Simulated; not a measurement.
# Slab bands of Sr(100), 13 layers

Aim: the slab bands of Sr(100), 13 layers, with their weight on the outer layers.

Program: an electronic-structure code. Level of theory: plane-wave DFT, PBE, built-in PAW, in the first sound run; inputs show where later runs differ. Results are calculated unless marked as measured.

## (1) Starting point

The cell holds 13 atoms: 13 Sr. Its edges and angles: a = 4.299 Å, b = 4.299 Å, c = 54.480 Å, α = 90.0°, β = 90.0°, γ = 90.0°. Vacuum lies along c.

Coordinates:

```cif
data_structure
_symmetry_space_group_name_H-M 'P 1'
_symmetry_Int_Tables_number 1
_cell_length_a 4.2992
_cell_length_b 4.2992
_cell_length_c 54.4800
_cell_angle_alpha 90.000
_cell_angle_beta 90.000
_cell_angle_gamma 90.000
_cell_volume 1006.96
loop_
_atom_site_label
_atom_site_type_symbol
_atom_site_fract_x
_atom_site_fract_y
_atom_site_fract_z
_atom_site_occupancy
Sr1 Sr 0.00000 0.00000 0.16520 1
Sr2 Sr 0.50000 0.50000 0.22100 1
Sr3 Sr 0.00000 0.00000 0.27680 1
Sr4 Sr 0.50000 0.50000 0.33260 1
Sr5 Sr 0.00000 0.00000 0.38840 1
Sr6 Sr 0.50000 0.50000 0.44420 1
Sr7 Sr 0.00000 0.00000 0.50000 1
Sr8 Sr 0.50000 0.50000 0.55580 1
Sr9 Sr 0.00000 0.00000 0.61160 1
Sr10 Sr 0.50000 0.50000 0.66740 1
Sr11 Sr 0.00000 0.00000 0.72320 1
Sr12 Sr 0.50000 0.50000 0.77900 1
Sr13 Sr 0.00000 0.00000 0.83480 1
```

## (2) Relaxing the slab

The structure is relaxed first, because levels and dipoles at a surface follow the positions of the outer atoms.

The input, input.yaml:

```yaml
crystal:
  lattice:
    - [4.2992092296, 0.0, 0.0]
    - [0.0, 4.2992092296, 0.0]
    - [0.0, 0.0, 54.48]
  atoms:
    - { symbol: Sr, position: [0.0, 0.0, 0.1651982379] }
    - { symbol: Sr, position: [0.5, 0.5, 0.2209985316] }
    - { symbol: Sr, position: [0.0, 0.0, 0.2767988253] }
    - { symbol: Sr, position: [0.5, 0.5, 0.3325991189] }
    - { symbol: Sr, position: [0.0, 0.0, 0.3883994126] }
    - { symbol: Sr, position: [0.5, 0.5, 0.4441997063] }
    - { symbol: Sr, position: [0.0, 0.0, 0.5] }
    - { symbol: Sr, position: [0.5, 0.5, 0.5558002937] }
    - { symbol: Sr, position: [0.0, 0.0, 0.6116005874] }
    - { symbol: Sr, position: [0.5, 0.5, 0.6674008811] }
    - { symbol: Sr, position: [0.0, 0.0, 0.7232011747] }
    - { symbol: Sr, position: [0.5, 0.5, 0.7790014684] }
    - { symbol: Sr, position: [0.0, 0.0, 0.8348017621] }
kpoints:
  mp_grid: { grid: [10, 10, 1] }
hamiltonian:
  xc: pbe
scf:
  occupations: { method: fermi_dirac, width: 0.1 }
  convergence: { dr2_threshold: 1.0e-08 }
efield:
  axis: 3
  dipole_correction: true
  ramp_position: 0.97
  ramp_width: 0.06
relax:
  f_tol: 0.01
  max_steps: 60
  constraints: [{ sites: [3, 4, 5, 6, 7, 8, 9] }]
output:
  write_potential: true
  write_density: true
  volumetric_format: npy
```

Started as:

```bash
> dft run input.yaml --threads 8 --pin off --max-ram 12288MiB --backend cpu --events-out ev --progress --plain --runs-dir out
```

Numbers of over 12 decimals in the logs are rounded to 6 here.

The program printed:

```text
Engine: dft, aarch64-unknown-linux-gnu
Pseudopotentials: kind: paw
Pseudopotential: Sr, paw, valence charge 10, recommended cutoff 420 eV (normal), Sr.paw
Functional definition: PBE
  parameter kappa = 0.804
  parameter beta = 0.066725
  exchange = pbe_x(kappa = kappa, mu = beta*pi^2/3)
  correlation = pbe_c(beta = beta)
Crystal: 13 atoms, lattice volume = 1006.965 Å³
Basis set: ecut = 420 eV, 19623 PW (Γ), exchange–correlation on 60×60×750 points (8 copies of the dense FFT grid, shifted against one another)
Bands: 78, of which v1, the nominal top of the filled ones, is band 65 counted from 1 (64 counted from 0)
Symmetry: 8 space group operations
k-points: 21 of 100
Non-local potential: Sr, projectors of the file, l = 0: 3, l = 1: 2, l = 2: 2
PAW form: soft (Blöchl's): semilocal exchange-correlation on the pseudo side does not see the compensation charge
PAW one-centre angular grid: Sr, 110 points (default); XC on 64 Gauss nodes
Initial density: superposition of atomic densities (neutral atoms: chi_scale 0, normalization atom), corrected by the library's trained network
Initial wavefunctions: pseudopotential atomic-orbital guess
Functional: x = pbe(κ = 0.804, μ = 0.219515), c = pbe(β = 0.066725)
SCF iter   1: F=—  HF=-46074.507174 eV  |F-HF|=—  |Δ(HF+E_count)|=         —  Δρ=2.90e-3  dr2=1.82e1  ethr=1.77e-3  p=0.000 e·Å  D=1.18e-13 V/Å  ΔV_dip=-0.00 eV  dr2_dipole=6.69e-13  V_vac-E_F(+/−)=2.20/2.20 eV  ⟨swp⟩=16.2  Hψ=24811  notcnv=0
efield: sawtooth ramp at fractional position 0.9700 (set: `efield.ramp_position`, or a place that a band, a saddle search or an elastic batch's reference lends), width 0.0600; the density the first Hamiltonian is built on has a dipole p = 0.000 e·Å; the dipole correction subtracts the counter field D = 1.18e-13 V/Å, which shifts the + side's vacuum level by -0.00 eV against the − side's; the planar-averaged density in the ramp window peaks in size at 1.9e-6 e/Å³
automatic band count: the SCF goes on with 91 bands, as 78 were too few: the levels above may hold too much charge
preconditioner: auto → LDOS  [metal: Δε(μ)=0.023 eV  Ē_g=2.220 eV  σ=0.100 eV  W_gap=0.06  n_scr=124 (ndim 8)  ℏωp=6.0 eV  f_vac=0.248  D(μ)=16.71/eV (n_scr^D=98)  β→1.0]
SCF iter   2: F=—  HF=-46074.351262 eV  |F-HF|=—  |Δ(HF+E_count)|=   1.56e-1  Δρ=7.30e-4  dr2=2.23e-1  ethr=1.77e-3  p=-0.000 e·Å  D=-2.57e-7 V/Å  ΔV_dip=0.00 eV  dr2_dipole=4.95e-10  V_vac-E_F(+/−)=2.48/2.48 eV  ⟨swp⟩=2.0  Hψ=2244  notcnv=0
SCF iter   3: F=—  HF=-46074.349526 eV  |F-HF|=—  |Δ(HF+E_count)|=   1.74e-3  Δρ=4.32e-4  dr2=1.53e-2  ethr=1.72e-4  p=-0.000 e·Å  D=-1.55e-6 V/Å  ΔV_dip=0.00 eV  dr2_dipole=7.40e-12  V_vac-E_F(+/−)=2.52/2.52 eV  ⟨swp⟩=2.4  Hψ=2059  notcnv=0
SCF iter   4: F=—  HF=-46074.349249 eV  |F-HF|=—  |Δ(HF+E_count)|=   2.77e-4  Δρ=8.82e-5  dr2=5.14e-4  ethr=1.18e-5  p=-0.000 e·Å  D=-1.19e-6 V/Å  ΔV_dip=0.00 eV  dr2_dipole=1.12e-10  V_vac-E_F(+/−)=2.54/2.54 eV  ⟨swp⟩=1.9  Hψ=2171  notcnv=0
SCF iter   5: F=—  HF=-46074.349346 eV  |F-HF|=—  |Δ(HF+E_count)|=   9.61e-5  Δρ=2.41e-5  dr2=3.38e-5  ethr=3.95e-7  p=-0.000 e·Å  D=-5.35e-7 V/Å  ΔV_dip=0.00 eV  dr2_dipole=3.82e-11  V_vac-E_F(+/−)=2.55/2.55 eV  ⟨swp⟩=2.6  Hψ=2760  notcnv=0
SCF iter   6: F=—  HF=-46074.349214 eV  |F-HF|=—  |Δ(HF+E_count)|=   1.32e-4  Δρ=1.23e-5  dr2=3.51e-6  ethr=2.60e-8  p=0.000 e·Å  D=2.49e-7 V/Å  ΔV_dip=-0.00 eV  dr2_dipole=1.64e-11  V_vac-E_F(+/−)=2.55/2.55 eV  ⟨swp⟩=2.1  Hψ=3260  notcnv=0
SCF iter   7: F=—  HF=-46074.348705 eV  |F-HF|=—  |Δ(HF+E_count)|=   5.08e-4  Δρ=2.38e-6  dr2=5.13e-7  ethr=2.70e-9  p=0.000 e·Å  D=2.14e-8 V/Å  ΔV_dip=-0.00 eV  dr2_dipole=1.53e-12  V_vac-E_F(+/−)=2.55/2.55 eV  ⟨swp⟩=2.0  Hψ=3334  notcnv=0
SCF iter   8: F=—  HF=-46074.348705 eV  |F-HF|=—  |Δ(HF+E_count)|=   2.72e-8  Δρ=6.29e-7  dr2=8.86e-8  ethr=3.94e-10  p=0.000 e·Å  D=7.95e-9 V/Å  ΔV_dip=-0.00 eV  dr2_dipole=5.73e-12  V_vac-E_F(+/−)=2.55/2.55 eV  ⟨swp⟩=1.7  Hψ=1983  notcnv=0
SCF iter   9: F=-46074.348705 eV  HF=-46074.348705 eV  |F-HF|=3.20e-10  |Δ(HF+E_count)|=   2.65e-9  Δρ=1.62e-7  dr2=1.13e-9  ethr=7.69e-12  p=-0.000 e·Å  D=-6.94e-9 V/Å  ΔV_dip=0.00 eV  dr2_dipole=2.20e-12  V_vac-E_F(+/−)=2.55/2.55 eV  ⟨swp⟩=10.4  Hψ=14965  notcnv=0
SCF 1 converged in 9 iterations: F = -46074.348705 eV  dr2 = 1.13e-9
  greatest PAW one-centre occupation: 0.988 electrons in one spin orbital (limit 2), on the Sr atom at site 0 (counted from 0), in its partial waves of l = 0
relax step   1: F+E_penalty+E_count = -46074.34870516 eV  Δ(F+E_penalty+E_count) = +0.000e0 eV  max|allowed force component| = 8.114e-2 eV/Å  Δτ_max = 0.0000 Å  (9 SCF iters, accepted)
Bands: 91, of which v1, the nominal top of the filled ones, is band 65 counted from 1 (64 counted from 0)
Initial density: handed on by an earlier stage of this run
Initial wavefunctions: those handed on with the density
iter 1 solved again at ethr=4.36e-5 eV; its pass at ethr=3.10e-3 eV (dr2=5.67e-2 eV) is discarded
SCF iter   1: F=—  HF=-46074.356493 eV  |F-HF|=—  |Δ(HF+E_count)|=         —  Δρ=4.30e-4  dr2=2.85e-2  ethr=4.36e-5  p=-0.000 e·Å  D=-6.94e-9 V/Å  ΔV_dip=0.00 eV  dr2_dipole=3.96e-12  V_vac-E_F(+/−)=2.55/2.55 eV  ⟨swp⟩=2.0  Hψ=6063  notcnv=0
efield: sawtooth ramp at fractional position 0.9700 (set: `efield.ramp_position`, or a place that a band, a saddle search or an elastic batch's reference lends), width 0.0600; the density the first Hamiltonian is built on has a dipole p = -0.000 e·Å; the dipole correction subtracts the counter field D = -6.94e-9 V/Å, which shifts the + side's vacuum level by +0.00 eV against the − side's; the planar-averaged density in the ramp window peaks in size at 4.1e-6 e/Å³
preconditioner: auto → LDOS  [metal: Δε(μ)=0.005 eV  Ē_g=2.263 eV  σ=0.100 eV  W_gap=0.01  n_scr=124 (ndim 8)  ℏωp=6.0 eV  f_vac=0.249  D(μ)=16.76/eV (n_scr^D=98)  β→1.0]
SCF iter   2: F=—  HF=-46074.355454 eV  |F-HF|=—  |Δ(HF+E_count)|=   1.04e-3  Δρ=1.35e-4  dr2=1.61e-3  ethr=2.19e-5  p=0.000 e·Å  D=2.83e-7 V/Å  ΔV_dip=-0.00 eV  dr2_dipole=2.25e-12  V_vac-E_F(+/−)=2.51/2.51 eV  ⟨swp⟩=1.3  Hψ=1943  notcnv=0
SCF iter   3: F=—  HF=-46074.355399 eV  |F-HF|=—  |Δ(HF+E_count)|=   5.47e-5  Δρ=5.48e-5  dr2=1.29e-4  ethr=1.24e-6  p=0.000 e·Å  D=3.63e-7 V/Å  ΔV_dip=-0.00 eV  dr2_dipole=1.06e-11  V_vac-E_F(+/−)=2.54/2.54 eV  ⟨swp⟩=2.0  Hψ=3074  notcnv=0
SCF iter   4: F=—  HF=-46074.355403 eV  |F-HF|=—  |Δ(HF+E_count)|=   3.66e-6  Δρ=2.79e-5  dr2=2.85e-5  ethr=9.91e-8  p=0.000 e·Å  D=1.41e-7 V/Å  ΔV_dip=-0.00 eV  dr2_dipole=2.49e-11  V_vac-E_F(+/−)=2.54/2.54 eV  ⟨swp⟩=2.0  Hψ=3235  notcnv=0
[...]
SCF 2 converged in 7 iterations: F = -46074.354774 eV  dr2 = 5.44e-9
relax step   2: F+E_penalty+E_count = -46074.35477449 eV  Δ(F+E_penalty+E_count) = -6.069e-3 eV  max|allowed force component| = 5.360e-2 eV/Å  Δτ_max = 0.0612 Å  (7 SCF iters, accepted)
SCF iter   1: F=—  HF=-46074.355111 eV  |F-HF|=—  |Δ(HF+E_count)|=         —  Δρ=1.03e-3  dr2=4.65e-1  ethr=1.28e-3  p=0.000 e·Å  D=1.73e-8 V/Å  ΔV_dip=-0.00 eV  dr2_dipole=2.27e-9  V_vac-E_F(+/−)=2.55/2.55 eV  ⟨swp⟩=6.7  Hψ=5402  notcnv=0
efield: sawtooth ramp at fractional position 0.9700 (set: `efield.ramp_position`, or a place that a band, a saddle search or an elastic batch's reference lends), width 0.0600; the density the first Hamiltonian is built on has a dipole p = 0.000 e·Å; the dipole correction subtracts the counter field D = 1.73e-8 V/Å, which shifts the + side's vacuum level by -0.00 eV against the − side's; the planar-averaged density in the ramp window peaks in size at 3.5e-6 e/Å³
preconditioner: auto → LDOS  [metal: Δε(μ)=0.005 eV  Ē_g=2.272 eV  σ=0.100 eV  W_gap=0.01  n_scr=124 (ndim 8)  ℏωp=6.0 eV  f_vac=0.256  D(μ)=16.68/eV (n_scr^D=98)  β→1.0]
SCF iter   2: F=—  HF=-46074.363571 eV  |F-HF|=—  |Δ(HF+E_count)|=   8.46e-3  Δρ=5.17e-4  dr2=4.38e-1  ethr=3.58e-4  p=0.000 e·Å  D=2.56e-7 V/Å  ΔV_dip=-0.00 eV  dr2_dipole=4.38e-9  V_vac-E_F(+/−)=2.47/2.47 eV  ⟨swp⟩=1.6  Hψ=2229  notcnv=0
SCF iter   3: F=—  HF=-46074.360517 eV  |F-HF|=—  |Δ(HF+E_count)|=   3.05e-3  Δρ=2.20e-4  dr2=4.89e-2  ethr=3.37e-4  p=-0.000 e·Å  D=-1.73e-7 V/Å  ΔV_dip=0.00 eV  dr2_dipole=1.20e-9  V_vac-E_F(+/−)=2.51/2.51 eV  ⟨swp⟩=1.1  Hψ=1913  notcnv=0
SCF iter   4: F=—  HF=-46074.360485 eV  |F-HF|=—  |Δ(HF+E_count)|=   3.21e-5  Δρ=1.26e-4  dr2=1.27e-2  ethr=3.76e-5  p=-0.000 e·Å  D=-2.86e-8 V/Å  ΔV_dip=0.00 eV  dr2_dipole=8.43e-10  V_vac-E_F(+/−)=2.53/2.53 eV  ⟨swp⟩=1.0  Hψ=1911  notcnv=0
SCF iter   5: F=—  HF=-46074.360423 eV  |F-HF|=—  |Δ(HF+E_count)|=   6.22e-5  Δρ=5.12e-5  dr2=3.34e-3  ethr=9.79e-6  p=-0.000 e·Å  D=-4.92e-9 V/Å  ΔV_dip=0.00 eV  dr2_dipole=3.47e-10  V_vac-E_F(+/−)=2.53/2.53 eV  ⟨swp⟩=1.0  Hψ=1911  notcnv=0
SCF iter   6: F=—  HF=-46074.360411 eV  |F-HF|=—  |Δ(HF+E_count)|=   1.17e-5  Δρ=1.21e-5  dr2=3.75e-6  ethr=2.57e-6  p=0.000 e·Å  D=9.01e-8 V/Å  ΔV_dip=-0.00 eV  dr2_dipole=1.40e-10  V_vac-E_F(+/−)=2.54/2.54 eV  ⟨swp⟩=1.0  Hψ=1911  notcnv=0
SCF iter   7: F=—  HF=-46074.359816 eV  |F-HF|=—  |Δ(HF+E_count)|=   5.95e-4  Δρ=4.00e-6  dr2=6.97e-6  ethr=2.88e-9  p=0.000 e·Å  D=5.29e-8 V/Å  ΔV_dip=-0.00 eV  dr2_dipole=1.31e-12  V_vac-E_F(+/−)=2.54/2.54 eV  ⟨swp⟩=3.0  Hψ=3703  notcnv=0
SCF iter   8: F=—  HF=-46074.359816 eV  |F-HF|=—  |Δ(HF+E_count)|=   6.70e-8  Δρ=1.25e-6  dr2=6.58e-7  ethr=2.88e-9  p=0.000 e·Å  D=1.70e-8 V/Å  ΔV_dip=-0.00 eV  dr2_dipole=1.59e-13  V_vac-E_F(+/−)=2.54/2.54 eV  ⟨swp⟩=1.0  Hψ=1911  notcnv=0
SCF iter   9: F=—  HF=-46074.359816 eV  |F-HF|=—  |Δ(HF+E_count)|=   1.71e-9  Δρ=5.65e-7  dr2=2.25e-8  ethr=5.06e-10  p=-0.000 e·Å  D=-1.39e-9 V/Å  ΔV_dip=0.00 eV  dr2_dipole=3.91e-14  V_vac-E_F(+/−)=2.54/2.54 eV  ⟨swp⟩=1.0  Hψ=1911  notcnv=0
SCF iter  10: F=-46074.359816 eV  HF=-46074.359816 eV  |F-HF|=9.02e-10  |Δ(HF+E_count)|=  6.40e-10  Δρ=1.94e-7  dr2=1.20e-9  ethr=7.69e-12  p=-0.000 e·Å  D=-1.17e-9 V/Å  ΔV_dip=0.00 eV  dr2_dipole=4.52e-13  V_vac-E_F(+/−)=2.54/2.54 eV  ⟨swp⟩=10.0  Hψ=12831  notcnv=0
SCF 3 converged in 10 iterations: F = -46074.359816 eV  dr2 = 1.20e-9
relax step   3: F+E_penalty+E_count = -46074.35981601 eV  Δ(F+E_penalty+E_count) = -5.042e-3 eV  max|allowed force component| = 3.565e-3 eV/Å  Δτ_max = 0.1428 Å  (10 SCF iters, accepted)
NSCF: frozen V_eff on 21 k-points
the search or the solves at the SCF's close seem to have found levels that the self-consistency loop had missed (the run counts 1). By its estimate they hold 3.96e-12 electrons. The energies and the density leave them out; if the run goes on with those levels, later outputs use occupations computed again with them
WARN: The output density's exchange-correlation potential varies sharply where the density is thin. Do not read a vacuum level from v_tot or v_xc, or from such a field of the output density. On a cell that repeats whose density bears no net charge and no dipole along the vacuum's axis use v_es (v_loc + v_h of the components); under efield.dipole_correction with no amplitude use v_es + v_field, which holds any externa [...]
SCF converged after 10 iterations
Free energy (F): -46074.359816 eV
Harris-Foulkes:  -46074.359816 eV  (|F-HF|=9.02e-10)
Internal energy: -46073.803420 eV  (E = F + TS)
E sigma→0 (E₀):  -46074.081618 eV
Entropy (-TS):   -0.556396 eV (-42.800 meV/atom)
Fermi energy:    2.902922 eV
Dipole field:    D = -0.000000 V/Å  (p = -0.000002 e·Å, saw-weighted, corrected)
Work function:   Φ+ = 2.5380 eV   Φ− = 2.5380 eV
Levels:          The Fermi level and band energies are counted from a zero that moves with the ramp; work functions are not
--- Per-component energies (eV) ---
  E_band       = -2059.549541
  E_kinetic    = 3135.623413
  E_local      = -69387.119439  (includes V_loc(G=0)·N_el)
  E_nonlocal   = 2637.223722
  E_hartree    = 32075.834544
  E_xc         = -2224.062472
  E_vxc        = -2067.666034  (∫ρ·V_xc dr)
  E_paw        = -35031.301556  (= ΣΔE_a)
  E_vpaw       = -529.278197  (= ΣTr[D̂ρ^β])
  E_aug_tail   = -0.000015  (compensation charges beyond the density's cutoff)
  E_efield     = 0.000000  (sawtooth field / dipole correction)
  E_vefield    = -0.000000  (∫n·V_field dr)
  E_ewald      = 22719.998383
  E_smearing   = -0.556396  (= −TS)
  E_closure    = 0.000000  (closes the sum)
  Σ components = -46074.359816   (vs F -46074.359816, Δ=0.00e0)
--- Forces (eV/Å), atoms counted from 1 ---
  atom   1  Sr     0.00000000     0.00000000    -0.00306457
  atom   2  Sr    -0.00000000     0.00000000     0.00122938
  atom   3  Sr     0.00000000     0.00000000     0.00356455
  atom   4  Sr     0.00000000     0.00000000     0.02623849
  atom   5  Sr     0.00000000     0.00000000    -0.00245165
  atom   6  Sr    -0.00000000     0.00000000    -0.00021164
  atom   7  Sr    -0.00000000     0.00000000     0.00000005
  atom   8  Sr    -0.00000000     0.00000000     0.00021144
  atom   9  Sr     0.00000000     0.00000000     0.00245167
  atom  10  Sr    -0.00000000     0.00000000    -0.02623843
  atom  11  Sr    -0.00000000     0.00000000    -0.00356520
  atom  12  Sr     0.00000000     0.00000000    -0.00122884
  atom  13  Sr     0.00000000     0.00000000     0.00306465
  max |Σ_I F_I| component: 1.08e-7 eV/Å
--- Band table (eV; the first three rows and the last of 21) ---
  k-point 0: bands = [... 61 lower, 1.5540, 1.8612, 2.1045, 2.2578, 3.2881, 3.3110, 3.3826, 3.3941, ... 22 higher]
  k-point 1: bands = [... 61 lower, 1.6395, 1.9481, 2.1944, 2.3512, 3.2998, 3.3195, 3.3865, 3.4349, ... 22 higher]
  k-point 2: bands = [... 61 lower, 1.8732, 2.1859, 2.4438, 2.6126, 3.2405, 3.2430, 3.3011, 3.3878, ... 22 higher]
  k-point 20: bands = [... 61 lower, 2.8122, 2.9278, 2.9478, 2.9955, 3.2948, 3.2948, 3.3046, 3.3046, ... 22 higher]
--- Relaxed structure (3 steps of the walk, 3 accepted, 0 SCFs on fresh bases) ---
  F+E_penalty+E_count = -46074.35981601 eV   max|allowed force component| = 3.565e-3 eV/Å
  atoms:
    - { symbol: Sr, position: [0, 0.0, 0.168942] }
    - { symbol: Sr, position: [0.5, 0.5, 0.222739] }
    - { symbol: Sr, position: [0, 0.0, 0.277528] }
    - { symbol: Sr, position: [0.5, 0.5, 0.3325991189] }
    - { symbol: Sr, position: [0.0, 0.0, 0.388399] }
    - { symbol: Sr, position: [0.5, 0.5, 0.4441997063] }
    - { symbol: Sr, position: [0.0, 0.0, 0.5] }
    - { symbol: Sr, position: [0.5, 0.5, 0.5558002937] }
    - { symbol: Sr, position: [0.0, 0.0, 0.611601] }
    - { symbol: Sr, position: [0.5, 0.5, 0.667401] }
    - { symbol: Sr, position: [0, 0.0, 0.722472] }
    - { symbol: Sr, position: [0.5, 0.5, 0.777261] }
    - { symbol: Sr, position: [0, 0.0, 0.831058] }
```

Elapsed: 3.8 min, on 8 threads of Arm Neoverse N1, shared host; peak memory 3.7 GiB.

Step by step:

```tsv
step	energy less that of the first step (eV)	largest force component (eV/Å)
1	0.0000	0.0811
2	-0.0061	0.0536
3	-0.0111	0.0036
```

Forces are held to the 8 operations that the run works with; a distortion that breaks them can't arise in this run.

The atoms that moved most (Å):

```tsv
atom	dx	dy	dz	length
Sr13	0.000	0.000	-0.204	0.204
Sr1	0.000	0.000	0.204	0.204
Sr12	0.000	0.000	-0.095	0.095
Sr2	0.000	0.000	0.095	0.095
Sr11	0.000	0.000	-0.040	0.040
Sr3	0.000	0.000	0.040	0.040
```

This step gave:

```yaml
energy_at_zero_smearing: -46074.0816 eV
work_function_upper_face: 2.538 eV
```

The relaxation took 3 steps and lowered the energy by 0.011 eV; the largest force on the free atoms ends at 0.0036 eV/Å.

The work function of the upper face is 2.54 eV.

(Continued in part 2 of 3.)

[Logs are printed without paths, hosts, clocks, repeated set-up lines and the standing remarks that a program may print on its own settings, such as how far it seeks lower states.]

[Hosts, paths, dates, database ids (printed as entryN), source tags and the programs' standing remarks are cut or masked in the printed files.]

[Maps of the electrostatic potential energy from the program leave out the sawtooth potential of an applied field or a dipole correction, so their vacuum need not be flat; planar profiles and work functions include it.]
